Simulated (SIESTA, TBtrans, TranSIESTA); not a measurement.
# 4 layers of MgO(001) between Pd(100) leads (relaxed at zero bias, lead layers held): electron transport

Aim: how much does the transmission of 4 layers of MgO(001) between Pd(100) leads (relaxed at zero bias, lead layers held) hang on the level of theory, and what does each level cost? The current runs along the third cell vector; the first and last atoms are layers of the leads.

Method: PBE, numerical atomic orbitals (DZP), PseudoDojo norm-conserving files converted to PSML; other levels are named step by step, in the first sound run; inputs show where later runs differ, in SIESTA 5.4.2, TranSIESTA 5.4.2 and TBtrans 5.4.2.

Most raw output is cut from this account.

In doubt: a PseudoDojo file used here is known to give poor structures and forces, which bears on pressures, cells, forces and phonons.

### 1. The starting structure

The cell holds 20 atoms: 12 Pd, 4 O and 4 Mg. Its edges and angles: a = 2.786 Å, b = 2.786 Å, c = 32.510 Å, α = 90.0°, β = 90.0°, γ = 90.0°. Regions: left electrode layer, 4 atoms (4 Pd); scattering region, 12 atoms (4 Pd, 4 O and 4 Mg); right electrode layer, 4 atoms (4 Pd). The structure's axis is c.

### 2. Relaxing the channel

The cell was put together by a script, and a conductance hangs on how the channel binds, so the channel relaxes first, in a cell of fixed length. The input lists the atoms that are held; the electrode layers are among them, since they must match the electrode run.

RELAX.fdf reads:

```
SystemLabel RELAX
NumberOfAtoms 20
NumberOfSpecies 3
%block ChemicalSpeciesLabel
  1 46 Pd
  2 8 O
  3 12 Mg
%endblock ChemicalSpeciesLabel
LatticeConstant 1.0 Ang
%block LatticeVectors
  2.786001 0.000000 0.000000
  0.000000 2.786001 0.000000
  0.000000 0.000000 32.510000
%endblock LatticeVectors
AtomicCoordinatesFormat Ang
%block AtomicCoordinatesAndAtomicSpecies
  0.000000 0.000000 0.985000 1
  1.393000 1.393000 2.955000 1
  0.000000 0.000000 4.925000 1
  1.393000 1.393000 6.895000 1
  0.000000 0.000000 8.865000 1
  1.393000 1.393000 10.835000 1
  1.393000 1.393000 12.985000 2
  0.000000 0.000000 12.985000 3
  0.000000 0.000000 15.165000 2
  1.393000 1.393000 15.165000 3
  1.393000 1.393000 17.345000 2
  0.000000 0.000000 17.345000 3
  0.000000 0.000000 19.525000 2
  1.393000 1.393000 19.525000 3
  0.000000 0.000000 21.675000 1
  1.393000 1.393000 23.645000 1
  0.000000 0.000000 25.615000 1
  1.393000 1.393000 27.585000 1
  0.000000 0.000000 29.555000 1
  1.393000 1.393000 31.525000 1
%endblock AtomicCoordinatesAndAtomicSpecies
XC.Functional GGA
XC.Authors PBE
PAO.BasisSize DZP
PAO.EnergyShift 0.01 Ry
PAO.SplitNorm 0.15
Mesh.Cutoff 250 Ry
ElectronicTemperature 800 K
Spin non-polarized
MaxSCFIterations 70
SCF.MustConverge true
SCF.DM.Tolerance 0.001
SCF.H.Tolerance 0.01 eV
SCF.Mixer.Method Pulay
SCF.Mixer.Weight 0.05
SCF.Mixer.History 10
WriteMullikenPop 1
%block kgrid.MonkhorstPack
  6 0 0 0.0
  0 6 0 0.0
  0 0 2 0.0
%endblock kgrid.MonkhorstPack
Diag.ParallelOverK true
MD.TypeOfRun Broyden
MD.Steps 16
MD.MaxForceTol 0.08 eV/Ang
MD.MaxDispl 0.15 Ang
Geometry.Must.Converge false
WriteForces true
WriteMDXmol true
%block Geometry.Constraints
  atom [1 -- 4]
  atom [17 -- 20]
%endblock Geometry.Constraints
```

The run is started by

```
$ OMP_NUM_THREADS=1 mpirun -n 4 siesta RELAX.fdf > relax.out
```

Run time: 6.6 min. Hardware: 4 MPI ranks of Arm Neoverse V1, shared host; peak memory 1 GiB.

Relaxation path:

```csv
step,energy less that of the first step (eV)
1,0.0000
2,-0.1726
3,-0.2331
4,-0.2594
5,-0.2580
```

The atoms that moved most (Å):

```
atom     dx     dy      dz  length
 Pd6  0.000  0.000  -0.097   0.097
Pd15  0.000  0.000   0.097   0.097
  O7  0.000  0.000   0.083   0.083
 O13  0.000  0.000  -0.083   0.083
Pd16  0.000  0.000   0.068   0.068
 Pd5  0.000  0.000  -0.068   0.068
Mg12  0.000  0.000  -0.027   0.027
Mg10  0.000  0.000   0.027   0.027
```

Final coordinates:

```cif
data_structure
_symmetry_space_group_name_H-M 'P 1'
_symmetry_Int_Tables_number 1
_cell_length_a 2.7860
_cell_length_b 2.7860
_cell_length_c 32.5100
_cell_angle_alpha 90.000
_cell_angle_beta 90.000
_cell_angle_gamma 90.000
_cell_volume 252.34
loop_
_atom_site_label
_atom_site_type_symbol
_atom_site_fract_x
_atom_site_fract_y
_atom_site_fract_z
_atom_site_occupancy
Pd1 Pd 0.00000 0.00000 0.03030 1
Pd2 Pd 0.50000 0.50000 0.09090 1
Pd3 Pd 0.00000 0.00000 0.15149 1
Pd4 Pd 0.50000 0.50000 0.21209 1
Pd5 Pd 0.00000 0.00000 0.27059 1
Pd6 Pd 0.50000 0.50000 0.33030 1
O7 O 0.50000 0.50000 0.40198 1
Mg8 Mg 0.00000 0.00000 0.39949 1
O9 O 0.00000 0.00000 0.46691 1
Mg10 Mg 0.50000 0.50000 0.46730 1
O11 O 0.50000 0.50000 0.53309 1
Mg12 Mg 0.00000 0.00000 0.53270 1
O13 O 0.00000 0.00000 0.59803 1
Mg14 Mg 0.50000 0.50000 0.60051 1
Pd15 Pd 0.00000 0.00000 0.66970 1
Pd16 Pd 0.50000 0.50000 0.72941 1
Pd17 Pd 0.00000 0.00000 0.78791 1
Pd18 Pd 0.50000 0.50000 0.84851 1
Pd19 Pd 0.00000 0.00000 0.90910 1
Pd20 Pd 0.50000 0.50000 0.96970 1
```

Numbers from this step:

* free energy: -52500.6663 eV
* Fermi energy: -5.416 eV
* orbitals: 316
* largest force component on a free atom: 0.06325 eV/Å
* geometry steps: 6

The path lists 5 of the run's 6 geometries; the energy of the last one is missing from the table. From the first geometry to the last the energy changes by -0.273 eV.

### 3. One principal layer of the lead

This step: PBE, numerical atomic orbitals (DZP), PseudoDojo norm-conserving files converted to PSML; periodic bulk run (SIESTA 5.4.2).

System of this step: principal layer of the lead. Symmetry: Fm-3m, No. 225, cubic system. Conventional cell: a = 3.940 Å, b = 3.940 Å, c = 3.940 Å, α = 90.00°, β = 90.00°, γ = 90.00°. Nearest to Pd lie 12 Pd at 2.79 Å.

The half-infinite leads enter through self-energies, which come from the Hamiltonian of one bulk principal layer. This run also gives the lead's Fermi level, to which the junction is matched.

ELEC.fdf reads:

```
SystemLabel ELEC
NumberOfAtoms 4
NumberOfSpecies 3
%block ChemicalSpeciesLabel
  1 46 Pd
  2 8 O
  3 12 Mg
%endblock ChemicalSpeciesLabel
LatticeConstant 1.0 Ang
%block LatticeVectors
  2.786001 0.000000 0.000000
  0.000000 2.786001 0.000000
  0.000000 0.000000 7.880000
%endblock LatticeVectors
AtomicCoordinatesFormat Ang
%block AtomicCoordinatesAndAtomicSpecies
  0.000000 0.000000 0.985000 1
  1.393000 1.393000 2.955000 1
  0.000000 0.000000 4.925000 1
  1.393000 1.393000 6.895000 1
%endblock AtomicCoordinatesAndAtomicSpecies
XC.Functional GGA
XC.Authors PBE
PAO.BasisSize DZP
PAO.EnergyShift 0.01 Ry
PAO.SplitNorm 0.15
Mesh.Cutoff 300 Ry
ElectronicTemperature 300 K
Spin non-polarized
MaxSCFIterations 200
SCF.MustConverge true
SCF.DM.Tolerance 0.0001
SCF.H.Tolerance 0.001 eV
SCF.Mixer.Method Pulay
SCF.Mixer.Weight 0.05
SCF.Mixer.History 10
WriteMullikenPop 1
%block kgrid.MonkhorstPack
  10 0 0 0.0
  0 10 0 0.0
  0 0 12 0.0
%endblock kgrid.MonkhorstPack
Diag.ParallelOverK true
TS.HS.Save true
TS.DE.Save true
```

The run is started by

```
$ OMP_NUM_THREADS=1 mpirun -n 4 siesta ELEC.fdf > dzp.lead.out
```

Run time: 13 s. Hardware: 4 MPI ranks; peak memory 0.73 GiB.

Numbers from this step:

```
free energy                                    : -14743.4625 eV
Fermi energy                                   : -5.543 eV
orbitals                                       : 76
largest coupling past the next principal layer : 0 eV
```

SIESTA lists orbital radii in bohr. The longest on the lead's atoms, 7.50 bohr, is 3.97 Å, so two such orbitals overlap up to 7.94 Å; the nearest atoms of layers two apart are 10.05 Å apart. The projectors of the pseudopotentials let the Hamiltonian reach a little farther than the overlap.

A principal layer may touch only the next one. The stored Hamiltonian has no element past the next layer.

### 4. Self-consistent junction, 0 V

This step: PBE, numerical atomic orbitals (DZP), PseudoDojo norm-conserving files converted to PSML; open system by non-equilibrium Green functions (TranSIESTA 5.4.2).

System of this step: 4 layers of MgO(001) between Pd(100) leads as built, then relaxed. The cell holds 20 atoms: 12 Pd, 4 O and 4 Mg. Cell: a = 2.786 Å, b = 2.786 Å, c = 32.510 Å, α = 90.0°, β = 90.0°, γ = 90.0°. Regions: left electrode layer, 4 atoms (4 Pd); scattering region, 12 atoms (4 Pd, 4 O and 4 Mg); right electrode layer, 4 atoms (4 Pd). The structure's axis is c.

The scattering region is made self-consistent with the leads attached; the density comes from a contour in the complex plane, and the charge is free to flow in or out.

DEV.fdf reads:

```
SystemLabel DEV
NumberOfAtoms 20
NumberOfSpecies 3
%block ChemicalSpeciesLabel
  1 46 Pd
  2 8 O
  3 12 Mg
%endblock ChemicalSpeciesLabel
LatticeConstant 1.0 Ang
%block LatticeVectors
  2.786001 0.000000 0.000000
  0.000000 2.786001 0.000000
  0.000000 0.000000 32.510000
%endblock LatticeVectors
AtomicCoordinatesFormat Ang
%block AtomicCoordinatesAndAtomicSpecies
  0.000000 0.000000 0.985000 1
  1.393000 1.393000 2.955000 1
  0.000000 0.000000 4.925000 1
  1.393000 1.393000 6.895000 1
  -0.000000 -0.000000 8.796777 1
  1.393000 1.393000 10.737979 1
  1.393000 1.393000 13.068219 2
  -0.000000 -0.000000 12.987343 3
  -0.000000 -0.000000 15.179136 2
  1.393000 1.393000 15.191877 3
  1.393000 1.393000 17.330847 2
  -0.000000 -0.000000 17.318040 3
  -0.000000 -0.000000 19.441815 2
  1.393000 1.393000 19.522563 3
  -0.000000 -0.000000 21.772020 1
  1.393000 1.393000 23.713238 1
  0.000000 0.000000 25.615000 1
  1.393000 1.393000 27.585000 1
  0.000000 0.000000 29.555000 1
  1.393000 1.393000 31.525000 1
%endblock AtomicCoordinatesAndAtomicSpecies
XC.Functional GGA
XC.Authors PBE
PAO.BasisSize DZP
PAO.EnergyShift 0.01 Ry
PAO.SplitNorm 0.15
Mesh.Cutoff 300 Ry
ElectronicTemperature 300 K
Spin non-polarized
MaxSCFIterations 200
SCF.MustConverge true
SCF.DM.Tolerance 0.002
SCF.H.Tolerance 0.03 eV
TS.SCF.DM.Tolerance 0.0001
TS.SCF.H.Tolerance 2.205e-04 Ry
SCF.Mixer.Method Pulay
SCF.Mixer.Weight 0.05
SCF.Mixer.History 10
WriteMullikenPop 1
%block kgrid.MonkhorstPack
  10 0 0 0.0
  0 10 0 0.0
  0 0 2 0.0
%endblock kgrid.MonkhorstPack
%block TS.Elecs
  Left
  Right
%endblock TS.Elecs
%block TS.Elec.Left
  HS ELEC.TSHS
  DM-init bulk
  chemical-potential Left
  semi-inf-direction -A3
  electrode-position 1
  bulk true
  Eta 0.0001 eV
  Out-of-core true
  tbt.Out-of-core false
%endblock TS.Elec.Left
%block TS.Elec.Right
  HS ELEC.TSHS
  DM-init bulk
  chemical-potential Right
  semi-inf-direction +A3
  electrode-position end -1
  bulk true
  Eta 0.0001 eV
  Out-of-core true
  tbt.Out-of-core false
%endblock TS.Elec.Right
%block TS.ChemPots
  Left
  Right
%endblock TS.ChemPots
%block TS.ChemPot.Left
  mu V/2
  contour.eq
    begin
      C-Left
      T-Left
    end
%endblock TS.ChemPot.Left
%block TS.Contour.C-Left
  part circle
  from -110.0 eV + V/2 to -10 kT + V/2
  points 40
  method g-legendre
%endblock TS.Contour.C-Left
%block TS.Contour.T-Left
  part tail
  from prev to inf
  points 10
  method g-fermi
%endblock TS.Contour.T-Left
%block TS.ChemPot.Right
  mu -V/2
  contour.eq
    begin
      C-Right
      T-Right
    end
%endblock TS.ChemPot.Right
%block TS.Contour.C-Right
  part circle
  from -110.0 eV - V/2 to -10 kT - V/2
  points 40
  method g-legendre
%endblock TS.Contour.C-Right
%block TS.Contour.T-Right
  part tail
  from prev to inf
  points 10
  method g-fermi
%endblock TS.Contour.T-Right
TS.Elecs.Neglect.Principal true
TS.Contours.Eq.Pole 2.5 eV
%block TS.Contours.nEq
  neq
%endblock TS.Contours.nEq
%block TS.Contour.nEq.neq
  part line
  from -|V|/2 - 5 kT to |V|/2 + 5 kT
  delta 0.02 eV
  method mid-rule
%endblock TS.Contour.nEq.neq
Diag.ParallelOverK true
SaveElectrostaticPotential true
DM.UseSaveDM true
SolutionMethod transiesta
TS.Voltage 0 eV
TS.SCF.dQ.Converge false
TS.Contours.nEq.Eta 0.005 eV
```

The run is started by

```
$ OMP_NUM_THREADS=1 mpirun -n 4 siesta DEV.fdf > dzp.scf0.out
```

It took 5.6 min on 4 MPI ranks; peak memory 1 GiB.

This step gave:

- orbitals: 316
- excess charge of the open region: 3.76e-4 e

The open region is not held to a fixed charge; it ends 3.8e-4 electron over neutrality, which is small.

### 5. Transmission at zero bias

This step: PBE, numerical atomic orbitals (DZP), PseudoDojo norm-conserving files converted to PSML; open system by non-equilibrium Green functions (TBtrans 5.4.2).

With the Hamiltonian fixed, the transmission follows on an energy grid along the real axis; no further self-consistency is needed.

TBT.fdf reads:

```
TS.Voltage 0 eV
%block TBT.k
  18 0 0 0.0
  0 18 0 0.0
  0 0 1 0.0
%endblock TBT.k
%block TBT.Contour.line
  from -0.62 eV to 0.62 eV
  delta 0.04 eV
  method mid-rule
%endblock TBT.Contour.line
TBT.T.Bulk true
TBT.DOS.Gf true
TBT.T.Eig 0
TBT.Elecs.Eta 0.0001 eV
%include DEV.fdf
```

The run is started by

```
$ OMP_NUM_THREADS=1 mpirun -n 4 tbtrans TBT.fdf > dzp.tbt0.out
```

The job ended after 66 s (4 MPI ranks; peak memory 0.19 GiB).

Numbers from this step:

- transmission at the Fermi level: 6.69e-4
- open channels of the lead: 1.617
- conductance: 6.19e-4 G₀
- conductance per area: 6.18e11 S/m²

One spin. Transmission against energy, zero at the Fermi level:

```
energy (eV)  transmission
     -0.600        5.4e-4
     -0.560        5.0e-4
     -0.520        7.8e-4
     -0.480       0.00108
     -0.440        6.5e-4
     -0.400        4.8e-4
     -0.360        5.4e-4
     -0.320       0.00182
     -0.280        5.2e-4
     -0.240        6.1e-4
     -0.200        5.5e-4
     -0.160       0.00458
     -0.120        7.4e-4
     -0.080        6.6e-4
     -0.040        5.7e-4
      0.000        6.7e-4
      0.040        5.4e-4
      0.080        5.8e-4
      0.120        6.0e-4
      0.160        6.3e-4
      0.200        6.6e-4
      0.240        6.9e-4
      0.280        7.2e-4
      0.320        7.6e-4
      0.360        8.0e-4
      0.400        8.4e-4
      0.440        8.8e-4
      0.480        9.3e-4
      0.520        9.7e-4
      0.560       0.00102
      0.600       0.00107
```

At the mean Fermi level; k in fractions of b1, b2. Transmission by k, the first 40 of 164 rows:

```csv
k1,k2,weight,t
-0.4444,0,0.006173,9.80e-11
-0.3889,0,0.006173,1.26e-4
-0.3333,0,0.006173,3.18e-4
-0.2778,0,0.006173,2.18e-4
-0.2222,0,0.006173,1.01e-5
-0.1667,0,0.006173,0.00112
-0.1111,0,0.006173,0.004706
-0.05556,0,0.006173,0.01112
0,0,0.003086,0.01735
0.5,0,0.003086,1.10e-9
-0.4444,0.05556,0.006173,2.48e-9
-0.3889,0.05556,0.006173,8.33e-11
-0.3333,0.05556,0.006173,2.01e-4
-0.2778,0.05556,0.006173,0.004465
-0.2222,0.05556,0.006173,1.75e-5
-0.1667,0.05556,0.006173,8.62e-4
-0.1111,0.05556,0.006173,0.003731
-0.05556,0.05556,0.006173,0.007395
0,0.05556,0.006173,0.01112
0.05556,0.05556,0.006173,0.007395
0.1111,0.05556,0.006173,0.003731
0.1667,0.05556,0.006173,8.62e-4
0.2222,0.05556,0.006173,1.75e-5
0.2778,0.05556,0.006173,0.004465
0.3333,0.05556,0.006173,2.01e-4
0.3889,0.05556,0.006173,8.33e-11
0.4444,0.05556,0.006173,2.48e-9
0.5,0.05556,0.006173,4.45e-8
-0.4444,0.1111,0.006173,1.02e-7
-0.3889,0.1111,0.006173,4.61e-11
-0.3333,0.1111,0.006173,5.16e-5
-0.2778,0.1111,0.006173,6.05e-4
-0.2222,0.1111,0.006173,2.14e-5
-0.1667,0.1111,0.006173,4.45e-4
-0.1111,0.1111,0.006173,0.00187
-0.05556,0.1111,0.006173,0.003731
0,0.1111,0.006173,0.004706
0.05556,0.1111,0.006173,0.003731
0.1111,0.1111,0.006173,0.00187
0.1667,0.1111,0.006173,4.45e-4
```

Mulliken DOS an atom, one spin over height of the atomic layer and energy from the Fermi level.

Values in states/eV, 22 rows by 8 columns, each cell a mean:
```
0.16 0.11 0.02 0.00 0.00 0.02 0.11 0.16
0.15 0.10 0.02 0.00 0.00 0.02 0.10 0.15
0.21 0.12 0.02 0.00 0.00 0.02 0.12 0.21
0.19 0.13 0.02 0.00 0.00 0.02 0.13 0.19
0.14 0.11 0.02 0.00 0.00 0.02 0.11 0.14
0.13 0.10 0.01 0.00 0.00 0.01 0.10 0.13
0.21 0.16 0.02 0.00 0.00 0.02 0.16 0.21
0.44 0.32 0.02 0.00 0.00 0.02 0.32 0.44
0.61 0.37 0.02 0.00 0.00 0.02 0.37 0.61
0.78 0.42 0.02 0.00 0.00 0.02 0.42 0.78
1.27 0.54 0.02 0.00 0.00 0.02 0.54 1.27
1.46 0.72 0.03 0.00 0.00 0.03 0.72 1.46
1.57 0.91 0.04 0.00 0.00 0.04 0.91 1.57
1.63 1.12 0.05 0.01 0.01 0.05 1.12 1.63
1.41 0.92 0.04 0.00 0.00 0.04 0.92 1.41
1.22 0.82 0.03 0.00 0.00 0.03 0.82 1.22
1.19 0.93 0.04 0.00 0.00 0.04 0.93 1.19
1.09 0.89 0.04 0.00 0.00 0.04 0.89 1.09
1.01 0.85 0.04 0.00 0.00 0.04 0.85 1.01
1.02 0.97 0.04 0.00 0.00 0.04 0.97 1.02
0.98 0.99 0.03 0.00 0.00 0.03 0.99 0.98
1.00 0.93 0.03 0.00 0.00 0.03 0.93 1.00
```
Columns: height of the atomic layer (Å) from 8.80 to 23.7 (not evenly spaced); rows upwards: energy from the Fermi level (eV) from -0.6 to 0.6.

One spin. Table of open channels of the lead by energy, zero at the Fermi level:

| energy (eV) | open channels of the lead |
| --- | --- |
| -0.600 | 2.23 |
| -0.560 | 2.21 |
| -0.520 | 2.21 |
| -0.480 | 2.27 |
| -0.440 | 2.42 |
| -0.400 | 2.38 |
| -0.360 | 2.38 |
| -0.320 | 2.32 |
| -0.280 | 2.42 |
| -0.240 | 2.27 |
| -0.200 | 2.44 |
| -0.160 | 2.50 |
| -0.120 | 2.39 |
| -0.080 | 2.18 |
| -0.040 | 1.89 |
| 0.000 | 1.62 |
| 0.040 | 1.40 |
| 0.080 | 1.13 |
| 0.120 | 1.10 |
| 0.160 | 0.903 |
| 0.200 | 0.896 |
| 0.240 | 0.718 |
| 0.280 | 0.595 |
| 0.320 | 0.595 |
| 0.360 | 0.595 |
| 0.400 | 0.645 |
| 0.440 | 0.645 |
| 0.480 | 0.645 |
| 0.520 | 0.632 |
| 0.560 | 0.632 |
| 0.600 | 0.632 |

One spin; device region. Density of states, device against energy, zero at the Fermi level; read off at these points:

| energy (eV) | density of states, device (states/eV) |
| --- | --- |
| -0.600 | 4.06 |
| -0.560 | 3.87 |
| -0.520 | 4.25 |
| -0.480 | 4.16 |
| -0.440 | 4.05 |
| -0.400 | 3.66 |
| -0.360 | 4.28 |
| -0.320 | 4.53 |
| -0.280 | 4.19 |
| -0.240 | 4.26 |
| -0.200 | 4.43 |
| -0.160 | 6.65 |
| -0.120 | 4.74 |
| -0.080 | 5.31 |
| -0.040 | 4.41 |
| 0.000 | 4.62 |
| 0.040 | 3.23 |
| 0.080 | 2.41 |
| 0.120 | 2.52 |
| 0.160 | 1.59 |
| 0.200 | 1.70 |
| 0.240 | 1.00 |
| 0.280 | 0.536 |
| 0.320 | 0.527 |
| 0.360 | 0.522 |
| 0.400 | 0.712 |
| 0.440 | 0.713 |
| 0.480 | 0.779 |
| 0.520 | 0.523 |
| 0.560 | 0.667 |
| 0.600 | 0.582 |

The conductance is 6.2e-4 G0. By hand: With G0 = 2e²/h = 77.48 µS, G = 6.2e-4 × 77.48 µS = 0.0480 µS, a resistance of 20.9 MΩ a cell. Per area that is a resistance of 1.62 Ω µm². The largest transmission lies at normal incidence, 0.017.

### 6. The junction at zero bias, case periodic cell

This step: PBE, numerical atomic orbitals (DZP), PseudoDojo norm-conserving files converted to PSML; periodic run of the junction (SIESTA 5.4.2).

Changed here: periodic cell. A periodic run needs no contour and no self-energies in its cycle; at zero bias it agrees with the open one where the leads screen well.

DEV.fdf, as its differences from that of step 4:

```diff
@@ -47,6 +47,4 @@
 SCF.MustConverge true
-SCF.DM.Tolerance 0.002
-SCF.H.Tolerance 0.03 eV
-TS.SCF.DM.Tolerance 0.0001
-TS.SCF.H.Tolerance 2.205e-04 Ry
+SCF.DM.Tolerance 0.0001
+SCF.H.Tolerance 0.001 eV
 SCF.Mixer.Method Pulay
@@ -144,5 +142,3 @@
 DM.UseSaveDM true
-SolutionMethod transiesta
-TS.Voltage 0 eV
-TS.SCF.dQ.Converge false
-TS.Contours.nEq.Eta 0.005 eV
+SolutionMethod diagon
+TS.HS.Save true
```

The run is started by

```
$ OMP_NUM_THREADS=1 mpirun -n 4 siesta DEV.fdf > periodic.scf0.out
```

It took 2.6 min on 4 MPI ranks; peak memory 1 GiB.

Counted from each run's Fermi level, the end layer's on-site energies lie 0.042 eV from those of the bulk electrode, a small step on average.

### 7. T(E) at 0 V, case periodic cell

This step: PBE, numerical atomic orbitals (DZP), PseudoDojo norm-conserving files converted to PSML; Hamiltonian of the periodic cell between leads' self-energies (TBtrans 5.4.2).

TBT.fdf, as its differences from that of step 5:

```diff
@@ -1,2 +1,3 @@
 TS.Voltage 0 eV
+TBT.HS DEV.TSHS
 %block TBT.k
```

The run is started by

```
$ OMP_NUM_THREADS=1 mpirun -n 4 tbtrans TBT.fdf > periodic.tbt0.out
```

The job ended after 66 s (4 MPI ranks; peak memory 0.2 GiB).

One spin. Table of transmission by energy, zero at the Fermi level:

energy (eV), transmission and a bar from the least value:
```
   -0.600    0.00059 #
   -0.560    0.00061 #
   -0.520    0.00140 ##############################
   -0.480    0.00138 #############################
   -0.440    0.00060 #
   -0.360    0.00075 ######
   -0.320    0.00069 ####
   -0.240    0.00086 ##########
   -0.200    0.00064 ##
   -0.160    0.00069 ####
   -0.120    0.00074 ######
   -0.080    0.00060 #
   -0.040    0.00057 
    0.000    0.00064 ###
    0.040    0.00058 
    0.080    0.00092 #############
    0.160    0.00067 ####
    0.200    0.00071 #####
    0.240    0.00074 ######
    0.320    0.00080 ########
    0.360    0.00083 #########
    0.440    0.00089 ############
    0.480    0.00093 #############
    0.560    0.00099 ###############
    0.600    0.00103 #################
```

The conductance is 6.3e-4 G0, 1.7 % over that of the case PBE, DZP. Per area that is a resistance of 1.59 Ω µm².

### 8. The junction at zero bias, case basis SZP, periodic cell

This step: PBE, numerical atomic orbitals (SZP), PseudoDojo norm-conserving files converted to PSML; periodic run of the junction (SIESTA 5.4.2).

Changed here: basis SZP, periodic cell. A smaller basis is cheaper as a rule and a larger one more complete; the conductance shows what that is worth. The electrode was run again at this level first.

DEV.fdf, as its differences from that of step 6:

```diff
@@ -39,3 +39,3 @@
 XC.Authors PBE
-PAO.BasisSize DZP
+PAO.BasisSize SZP
 PAO.EnergyShift 0.01 Ry
```

The run is started by

```
$ OMP_NUM_THREADS=1 mpirun -n 4 siesta DEV.fdf > szp.scf0.out
```

Wall time 82 s (4 MPI ranks); peak memory 0.93 GiB.

Counted from each run's Fermi level, the end layer's on-site energies lie 0.049 eV from those of the bulk electrode, a small step on average. The largest force on an atom between the electrode layers is 0.71 eV/Å.

(Part 1 of 2 ends here.)

[Logs are printed without paths, hosts, clocks, repeated set-up lines and the standing remarks that a program may print on its own settings, such as how far it seeks lower states.]

[Hosts, paths, dates, database ids (printed as entryN), source tags and the programs' standing remarks are cut or masked in the printed files.]
